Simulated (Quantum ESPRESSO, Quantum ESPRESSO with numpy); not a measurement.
**GeBr2 (invented, CdI2 type): polar coupling, polarons and model mobilities**

Wanted: Fröhlich constants, polaron energies and a first estimate of mobilities in GeBr2 (invented, CdI2 type). The cell was relaxed beforehand at this level; its volume lies 1.1 % over that of the starting entry.

Program: Quantum ESPRESSO 7.5. Level of theory: DFT LDA, scalar-relativistic, plane waves, PseudoDojo norm-conserving pseudopotentials. Results are calculated unless marked as measured.

## Step 1: Starting point

It takes space group P-3m1 (No. 164, trigonal). Conventional cell: a = 3.916 Å, b = 3.916 Å, c = 6.113 Å, α = 90.00°, β = 90.00°, γ = 120.00°. Nearest to Ge lie 6 Br at 2.77 Å. Br has 3 Ge at 2.77 Å nearest. Farther neighbours and most contacts between anions are not listed.

## Step 2: Ground state

The self-consistent density of the unstrained cell, on which its band runs build.

Input file scf.in:

```
&CONTROL
  calculation = 'scf'
  prefix      = 'x'
  outdir      = './tmp'
  pseudo_dir  = './pseudo'
  tprnfor     = .true.
  tstress     = .true.
/
&SYSTEM
  ibrav       = 0
  nat         = 3
  ntyp        = 2
  ecutwfc     = 78.0
  occupations = 'fixed'
  nbnd        = 16
/
&ELECTRONS
  conv_thr         = 1.0d-12
  mixing_beta      = 0.7
  electron_maxstep = 100
/
ATOMIC_SPECIES
 Ge     72.6300  Ge.upf
 Br     79.9040  Br.upf
CELL_PARAMETERS angstrom
     3.915731588    0.000000000    0.000000000
    -1.957865794    3.391123029    0.000000000
     0.000000000    0.000000000    6.112872137
ATOMIC_POSITIONS crystal
 Ge     0.000000000   0.000000000   0.000000000
 Br     0.333333333   0.666666667   0.261460147
 Br     0.666666667   0.333333333   0.738539853
K_POINTS automatic
 9 9 4 0 0 0
```

Launch:

```
> OMP_NUM_THREADS=1 mpirun -n 4 pw.x -nk 4 -in scf.in > scf.out
```

The program printed:

```text
Program PWSCF v.7.5

     This program is part of the open-source Quantum ESPRESSO suite
     for quantum simulation of materials; please cite
         "P. Giannozzi et al., J. Phys.:Condens. Matter 21 395502 (2009);
         "P. Giannozzi et al., J. Phys.:Condens. Matter 29 465901 (2017);
         "P. Giannozzi et al., J. Chem. Phys. 152 154105 (2020);
     in publications or presentations arising from this work. More details at

     Message from routine setup:
[...]
SCF correction compared to forces is large: reduce conv_thr to get better values

     Computing stress (Cartesian axis) and pressure

          total   stress  (Ry/bohr**3)                   (kbar)     P=        0.35
   0.00000360   0.00000000   0.00000000            0.53        0.00        0.00
   0.00000000   0.00000360   0.00000000            0.00        0.53        0.00
   0.00000000   0.00000000   0.00000004            0.00        0.00        0.01

     Writing all to output data dir ./tmp/x.save/ :
     XML data file, charge density, pseudopotentials, collected wavefunctions

   JOB DONE.
[key lines of the parts left out:]
!    total energy              =    -241.72027189 Ry
convergence has been achieved in  12 iterations
```

The job ended after 24 s (4 MPI ranks of Arm Neoverse V2, shared host; peak memory 0.11 GiB).

This step gave:

```yaml
free_energy: -3288.7718 eV
energy_per_atom: -1096.2573 eV
volume_per_atom: 27.06 Å³
pressure: 0.03567 GPa
gap_on_the_ground_state_mesh: 1.853 eV
```

At this level the gap is 1.85 eV on the k-mesh of the self-consistent run, which can miss the band edges.

## Step 3: Effective masses

Central differences along 13 directions give the curvature at each extremum. Two step lengths are used, which the caption names.

Input file bands.in:

```
&CONTROL
  verbosity = 'high'
  calculation = 'bands'
  prefix      = 'x'
  outdir      = './tmp'
  pseudo_dir  = './pseudo'
/
&SYSTEM
  nbnd = 23
  ibrav       = 0
  nat         = 3
  ntyp        = 2
  ecutwfc     = 78.0
  occupations = 'fixed'
/
&ELECTRONS
  diago_full_acc = .true.
  diago_thr_init = 1.0d-9
  conv_thr         = 1.0d-12
  mixing_beta      = 0.7
  electron_maxstep = 100
/
ATOMIC_SPECIES
 Ge     72.6300  Ge.upf
 Br     79.9040  Br.upf
CELL_PARAMETERS angstrom
     3.915731588    0.000000000    0.000000000
    -1.957865794    3.391123029    0.000000000
     0.000000000    0.000000000    6.112872137
ATOMIC_POSITIONS crystal
 Ge     0.000000000   0.000000000   0.000000000
 Br     0.333333333   0.666666667   0.261460147
 Br     0.666666667   0.333333333   0.738539853
K_POINTS crystal
 265
   0.000000000  0.000000000 -0.500000000 1
   0.024928322 -0.012464161 -0.500000000 1
   0.000000000  0.021588560 -0.500000000 1
   0.000000000  0.000000000 -0.461084247 1
   0.017626985  0.006451924 -0.500000000 1
   0.017626985 -0.024078910 -0.500000000 1
   0.017626985 -0.008813493 -0.472482407 1
   0.017626985 -0.008813493 -0.527517593 1
      [... 257 more points cut here ...]
```

Launch:

```
> OMP_NUM_THREADS=1 mpirun -n 4 pw.x -nk 4 -in bands.in > bands.out
```

The program printed:

```text
[banner, memory and clock lines left out]
Program PWSCF v.7.5

     Atomic positions and unit cell read from directory:
     ./tmp/x.save/

     Message from routine setup:
     using ibrav=0 with symmetry is DISCOURAGED, use correct ibrav instead

     G-vector sticks info

     bravais-lattice index     =            0
     lattice parameter (alat)  =       7.3997  a.u.
     unit-cell volume          =     547.7702 (a.u.)^3
     number of atoms/cell      =            3
     number of atomic types    =            2
     number of electrons       =        28.00
[...]
k = 0.0000 0.0249-0.3203 (  6402 PWs)   bands (ev):

[...]
7.8826  11.9445  12.9835  13.0515  13.7359  14.5632  15.2652

          k = 0.0000 0.0000-0.2954 (  6410 PWs)   bands (ev):

[...]
7.8773  11.9398  13.0465  13.0465  13.6781  14.6018  15.2317

     [... levels at further points cut ...]
          k = 0.3621 0.5486-0.3491 (  6341 PWs)   bands (ev):

   -19.5648 -19.5633 -19.5576 -19.5567 -19.5557  -9.6289  -9.6117  -3.1278
     0.2528   0.3431   0.7997   3.0246   3.0755   4.6121   8.0437   8.0880
     9.0522  12.5783  13.1087  13.8255  14.3383  15.0488  15.1724

     XML data file, pseudopotentials, collected wavefunctions
```

The job ended after 80 s (4 MPI ranks; peak memory 0.08 GiB; 5.4 min of CPU time).

This step gave:

```yaml
gap: 1.853 eV
least_direct_gap_at_the_extrema: 1.853 eV
```

Principal masses from central differences at 0.008 and 0.03 1/Å; none where several bands meet, where no mass tensor could be fitted or where the gap at the point is too small for a parabola; 0.04 and 0.08 1/Å away from Γ, extrapolated to zero step, since the plane-wave count jumps with k. Band extrema:

```
      band           point      k1      k2       k3  valleys in the zone  degeneracy  E - E_VBM (eV)  direct gap there (eV)  m1 (m_e)  m2 (m_e)  m3 (m_e)  DOS mass of one valley (m_e)  conductivity mass (m_e)  non-parabolicity (1/eV)
conduction               A       0       0     -0.5                    1           1           1.853                  1.853     0.234     0.234     0.957                         0.374                    0.312                        -
conduction  (0,0.21,-0.16)       0  0.2133  -0.1554                    6           1           2.453                  2.505     0.228     0.487      1.16                         0.504                     0.41                        -
conduction               M       0     0.5        0                    3           1           2.701                  3.356     0.225     0.577      52.9                           1.9                    0.484                        -
   valence               A       0       0     -0.5                    1           1               0                  1.853     0.481      3.97      3.98                          1.96                     1.16                        -
   valence               H  0.3333  0.3333     -0.5                    2           1         -0.0516                  3.383     0.535     0.799     0.799                         0.699                    0.686                        -
```

The refined gap is 1.853 eV, within a few meV of the value on the ground-state mesh.

## Step 4: Deformation potentials

Levels of different cells share no zero. Differences between bands need none; single edges are taken against the potential at the nuclei and a deep semicore band.

This step: DFT LDA, scalar-relativistic, plane waves, PseudoDojo norm-conserving pseudopotentials (Quantum ESPRESSO with numpy post-processing).

Numbers from this step:

* modulus for uniform scaling (Voigt): 23.4 GPa
* conduction volume potential: -1.678 eV, from the deepest semicore band
* valence volume potential: -4.215 eV, from the deepest semicore band
* longitudinal constants: 51.2, 51.2, 27 GPa, along x, y and z of the run's Cartesian frame, ions relaxed
* effective acoustic potentials: 2.43, 4.08 eV, electrons and holes, as the scattering model takes them: the volume part, with a shear part where a uniaxial potential or b and d were obtained; below cubic symmetry the r.m.s. over the strain directions that were run, each counted once
* bulk modulus: 21 GPa
* volume deformation potential of the gap: 2.538 eV, dE_gap/dlnV
* pressure coefficient of the gap: -147.3 meV/GPa

Central differences at +-0.01; hydro per unit volume strain; mean over a degenerate set; potential at the nuclei: smooth potential under a Gaussian of 0.2 Å, mean over atoms; neither reference gives absolute potentials. Deformation, by row:

```
strain        band           point  kx (Å⁻¹)  ky (Å⁻¹)  kz (Å⁻¹)  dE/d(strain), from the electrostatic potential at the nuclei (eV)  the same from the deepest semicore band (eV)  lowest branch less the mean (eV)  highest branch less the mean (eV)
 hydro  conduction               A         0         0    -0.514                                                             -2.805                                        -1.678                                 -                                  -
 hydro  conduction  (0,0.21,-0.16)    -0.342     0.198      0.16                                                             -1.837                                        -0.709                                 -                                  -
 hydro     valence               A         0         0    -0.514                                                             -5.343                                        -4.215                                 -                                  -
    xx  conduction               A         0         0    -0.514                                                             -4.503                                        -3.206                                 -                                  -
    xx  conduction  (0,0.21,-0.16)    -0.342     0.198      0.16                                                             -1.232                                         0.064                                 -                                  -
    xx  conduction  (0,0.21,-0.16)         0    -0.395      0.16                                                             -5.641                                        -4.345                                 -                                  -
    xx     valence               A         0         0    -0.514                                                             -6.361                                        -5.064                                 -                                  -
    zz  conduction               A         0         0    -0.514                                                              0.533                                         1.223                                 -                                  -
    zz  conduction  (0,0.21,-0.16)    -0.342     0.198      0.16                                                             -0.067                                         0.624                                 -                                  -
    zz     valence               A         0         0    -0.514                                                             -3.463                                        -2.772                                 -                                  -
```

One per cent more volume, by uniform scaling, moves the gap of 1.85 eV by +25 meV.

## Step 5: Linear response at Γ

The response to fields and displacements at Γ gives ε∞, the Born charges and the optical modes.

This step: DFT LDA, scalar-relativistic, plane waves, PseudoDojo norm-conserving pseudopotentials (Quantum ESPRESSO 7.5).

Input file ph.in:

```
phonons
&INPUTPH
  prefix = 'x'
  outdir = './tmp'
  fildyn = 'g.dyn'
  tr2_ph = 1.0d-16
  epsil  = .true.
/
0.000000000 0.000000000 0.000000000
```

scf.in is that of step 2.

Launch:

```
> OMP_NUM_THREADS=1 mpirun -n 4 ph.x -nk 4 -in ph.in > ph.out
```

The program printed:

```text
[banner, memory and clock lines left out]
Program PHONON v.7.5

     ./tmp/x.save/

     IMPORTANT: XC functional enforced from input :
     Exchange-correlation= PW
                           (   1   4   0   0   0   0   0)
     Any further DFT definition will be discarded
     Please, verify this is what you really want

     G-vector sticks info

     Reading collected, re-writing distributed wavefunctions in ./tmp/

     Number and degeneracy of irreps per q-point
       N         xq(1)         xq(2)         xq(3)   N irreps
[...]
freq (    8) =       4.154479 [THz] =     138.578498 [cm-1]
     freq (    9) =       6.030322 [THz] =     201.149881 [cm-1]
 **************************************************************************

     Mode symmetry, D_3d (-3m)  point group:

     freq (   1-   1) =          2.6  [cm-1]   --> A_2u L_2'       I
     freq (   2-   3) =          5.0  [cm-1]   --> E_u  L_3'       I
     freq (   4-   5) =         79.0  [cm-1]   --> E_u  L_3'       I
     freq (   6-   7) =        111.5  [cm-1]   --> E_g  L_3        R
     freq (   8-   8) =        138.6  [cm-1]   --> A_1g L_1        R
     freq (   9-   9) =        201.1  [cm-1]   --> A_2u L_2'       I
```

Elapsed: 11 min, on 4 MPI ranks; peak memory 0.15 GiB.

ε∞:

```
7.29 0.00 0.00
0.00 7.29 0.00
0.00 0.00 5.11
```

Born charge (rows field, columns displacement), before the sum rule (e), principal values of the symmetric part by kind of site:

```
atom  atoms with these values    low  middle   high   mean
 Ge1                        1   1.70    4.35   4.35   3.47
 Br2                        2  -2.18   -2.18  -0.85  -1.73
```

In full for Ge1:

```
4.35 0.00 0.00
0.00 4.35 0.00
0.00 0.00 1.70
```

Normalised displacements of the dynamical-matrix file; no sum rule. Modes at Γ, with each element's share of the kinetic energy:

```
mode  frequency (cm⁻¹)     symmetry  Ge %  Br %
   1               2.6  A_2u L_2' I    31    69
   2               5.0   E_u L_3' I    31    69
   3               5.0   E_u L_3' I    31    69
   4              79.0   E_u L_3' I    69    31
   5              79.0   E_u L_3' I    69    31
   6             111.5    E_g L_3 R     0   100
   7             111.5    E_g L_3 R     0   100
   8             138.6   A_1g L_1 R     0   100
   9             201.1  A_2u L_2' I    69    31
```

Displacements in mode 5 (79.0 cm⁻¹), the largest set to 1:
```
Ge1  0.00 -1.00  0.00
Br2  0.00  0.45  0.00
Br3  0.00  0.45  0.00
```

Displacements in mode 9 (201.1 cm⁻¹), the largest set to 1:
```
Ge1  0.00  0.00 -1.00
Br2  0.00  0.00  0.45
Br3  0.00  0.00  0.45
```

The principal values of the ε∞ are 5.11, 7.29 and 7.29. Mean Born charge (rows field, columns displacement), before the sum rule: Ge1 3.47, Br2 -1.73 e.

## Step 6: dynmat.x

The dynamical matrix is diagonalised with the sum rule, and the modes' dipoles give the ionic part of the static constant.

Input file dynmat.in:

```
&INPUT
  fildyn = 'g.dyn'
  asr    = 'simple'
  fileig = 'dynmat.eig'
  lperm  = .true.
/
```

Launch:

```
> dynmat.x -in dynmat.in > dynmat.out
```

The program printed:

```text
[banner, memory and clock lines left out]
Program DYNMAT v.7.5

     Reading Dynamical Matrix from file g.dyn
     ...Force constants read
     ...epsilon and Z* read
     A direction for q was not specified:TO-LO splitting will be absent

     Polarizability (A^3 units)
     multiply by 0.350321 for Clausius-Mossotti correction
        40.637161   -0.000000    0.000000
         0.000000   40.637161    0.000000
        -0.000000   -0.000000   26.537495

     IR activities are in (D/A)^2/amu units

# mode   [cm-1]    [THz]      IR
    1     -0.00   -0.0000    0.0000
[...]
... with zone-center polar mode contributions
[...]
0.000000   44.361577   -0.000000
         0.000000   -0.000000    5.975173

00    -0.000000   0.000000   )
 (  0.000000   0.000000    -0.000000   0.000000     0.707107   0.000000   )
 ( -0.000000   0.000000     0.000000   0.000000    -0.707107   0.000000   )
     freq (    9) =       6.029764 [THz] =     201.131282 [cm-1]
 (  0.000000   0.000000    -0.000000   0.000000    -0.841225   0.000000   )
 (  0.000000   0.000000    -0.000000   0.000000     0.382322   0.000000   )
 ( -0.000000   0.000000     0.000000   0.000000     0.382322   0.000000   )
 **************************************************************************
```

Wall time 0.47 s (1 thread); peak memory 0.15 GiB.

Unit eigenvectors of the mass-weighted matrix after the sum rule; no LO-TO term. Modes at Γ, with each element's share of the kinetic energy:

```
mode  frequency (cm⁻¹)     symmetry  Ge %  Br %
   1               0.0  A_2u L_2' I    31    69
   2               0.0   E_u L_3' I    31    69
   3               0.0   E_u L_3' I    31    69
   4              78.8   E_u L_3' I    69    31
   5              78.8   E_u L_3' I    69    31
   6             111.5    E_g L_3 R     0   100
   7             111.5    E_g L_3 R     0   100
   8             138.6   A_1g L_1 R     0   100
   9             201.1  A_2u L_2' I    69    31
```

Each mode apart, no LO-TO term. Infrared lines, with heights relative to the strongest:

```
position (cm⁻¹)  lines merged        label  IR intensity, relative
             79             2   E_u L_3' I                     100
            111             2    E_g L_3 R                     0.0
            139             1   A_1g L_1 R                     0.0
            201             1  A_2u L_2' I                     7.6
```

ε₀ (ions relaxed, fixed cell):

```
44.36  0.00  0.00
 0.00 44.36  0.00
 0.00  0.00  5.98
```

The highest mode in this list at Γ, 201.1 cm⁻¹, has its largest share on Ge (69 % of the kinetic energy). The infrared spectrum is led by the line at 79 cm⁻¹ (E_u L_3' I), followed by 201 (A_2u L_2' I).

## Step 7: Zone-centre modes with the field of longitudinal waves

Input file dynmat.in:

```
&INPUT
  fildyn = 'g.dyn'
  asr    = 'simple'
  fileig = 'dynmat.eig'
  q(1)   = 1.0
  q(2)   = 0.0
  q(3)   = 0.0
/
```

Launch:

```
> dynmat.x -in dynmat.in > dynmat.out
```

The program printed:

```text
[banner, memory and clock lines left out]
Program DYNMAT v.7.5

     Reading Dynamical Matrix from file g.dyn
     ...Force constants read
     ...epsilon and Z* read

     Polarizability (A^3 units)
     multiply by 0.350321 for Clausius-Mossotti correction
        40.637161   -0.000000    0.000000
         0.000000   40.637161    0.000000
        -0.000000   -0.000000   26.537495

     IR activities are in (D/A)^2/amu units

# mode   [cm-1]    [THz]      IR
    1     -0.00   -0.0000    0.0000
    2     -0.00   -0.0000    0.0000
    3      0.00    0.0000    0.0000
[...]
freq (    7) =       4.153792 [THz] =     138.555570 [cm-1]
 (  0.000000   0.000000    -0.000000   0.000000     0.000000  -0.000000   )
 ( -0.000000   0.000000    -0.000000   0.000000    -0.707107   0.000000   )
 (  0.000000  -0.000000     0.000000  -0.000000     0.707107   0.000000   )
     freq (    8) =       5.823944 [THz] =     194.265854 [cm-1]
[...]
freq (    9) =       6.029764 [THz] =     201.131282 [cm-1]
[...]
( -0.000000   0.000000     0.000000   0.000000     0.382322   0.000000   )
 ( -0.000000   0.000000    -0.000000   0.000000     0.382322   0.000000   )
 **************************************************************************
```

The job ended after 0.47 s (1 thread; peak memory 0.15 GiB).

## Step 8: Zone-centre modes with the field of longitudinal waves

Input file dynmat.in:

```
&INPUT
  fildyn = 'g.dyn'
  asr    = 'simple'
  fileig = 'dynmat.eig'
  q(1)   = 0.0
  q(2)   = 0.0
  q(3)   = 1.0
/
```

Launch:

```
> dynmat.x -in dynmat.in > dynmat.out
```

The program printed:

```text
[banner, memory and clock lines left out]
Program DYNMAT v.7.5

     Reading Dynamical Matrix from file g.dyn
     ...Force constants read
     ...epsilon and Z* read

     Polarizability (A^3 units)
     multiply by 0.350321 for Clausius-Mossotti correction
        40.637161   -0.000000    0.000000
         0.000000   40.637161    0.000000
        -0.000000   -0.000000   26.537495

     IR activities are in (D/A)^2/amu units

# mode   [cm-1]    [THz]      IR
    1     -0.00   -0.0000    0.0000
    2      0.00    0.0000    0.0000
    3      0.00    0.0000    0.0000
[...]
freq (    7) =       3.342113 [THz] =     111.480897 [cm-1]
 ( -0.000000   0.000000    -0.000000   0.000000    -0.000000   0.000000   )
 ( -0.084271   0.000000     0.702067   0.000000    -0.000000   0.000000   )
 (  0.084271   0.000000    -0.702067   0.000000     0.000000   0.000000   )
     freq (    8) =       4.153792 [THz] =     138.555570 [cm-1]
[...]
freq (    9) =       6.521312 [THz] =     217.527566 [cm-1]
[...]
( -0.000000   0.000000     0.000000   0.000000     0.382322   0.000000   )
 (  0.000000   0.000000    -0.000000   0.000000     0.382322   0.000000   )
 **************************************************************************
```

Elapsed: 0.47 s, on 1 thread; peak memory 0.15 GiB.

(Part 1 of 2 ends here.)

[Launcher and loader lines and one remark on files are left out of these logs.]

[Logs are printed without paths, hosts, clocks, repeated set-up lines and the standing remarks that a program may print on its own settings, such as how far it seeks lower states.]

[Hosts, paths, dates, database ids (printed as entryN), source tags and the programs' standing remarks are cut or masked in the printed files.]
